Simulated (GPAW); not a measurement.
# Calculated records

## The basis that the transmission of a Fe chain with one Si atom in line needs

The cell holds 11 atoms: 10 Fe and 1 Si. Its edges and angles: a = 9.000 Å, b = 9.000 Å, c = 24.787 Å, α = 90.0°, β = 90.0°, γ = 90.0°. Regions: left lead, 5 atoms (5 Fe); channel, 1 atom (1 Si); right lead, 5 atoms (5 Fe). Vacuum lies along a and b. The structure is stacked along c, and the current runs across the ab planes.

```
method                                             : GPAW LCAO, PAW setups; Landauer transmission from Green's functions with principal layers (ASE), zero bias (and 1 further level or step)
program                                            : GPAW 26.7.0
settings of one run                                : DZP basis, PBE, grid spacing 0.18 Å, smearing width 0.1 eV, energies (-3, 3, 0.075) eV, broadening 0.0001 eV, 1×1×3 SCF mesh, 17 k-points along the leads, period 6.78 Å, temperature 200 K, bias (0.1, 0.2, 0.5, 1, 1.5, 2) V, collinear spin, starting moments 3 3 3 3 3 0 3 3 3 3 3 μB
cost                                               : 6 runs, 48 min in all on 1 thread of Intel Xeon Platinum 8488C (Sapphire Rapids), shared host (the runs of this entry)
notes                                              : The geometry was built from estimated bond lengths and not relaxed, so the numbers describe this model structure. The currents use the zero-bias T(E) throughout, which holds only while the bias is small against the distance to the nearest feature. One magnetic start was tried; another order may lie lower.
conductance                                        : 1.68 G₀
transmission at the Fermi level, mean of the spins : 1.68
```

In the dzp basis the junction conducts 1.68 G₀ at 200 K, with T = 1.68 as the mean of the two spins at the Fermi level; the szp basis reaches that conductance within 10 %. The current is spin polarised: -57 % at the Fermi level, counted as (up - down)/(up + down).

[Logs are printed without paths, hosts, clocks, repeated set-up lines and the standing remarks that a program may print on its own settings, such as how far it seeks lower states.]

[Hosts, paths, dates, database ids (printed as entryN), source tags and the programs' standing remarks are cut or masked in the printed files.]
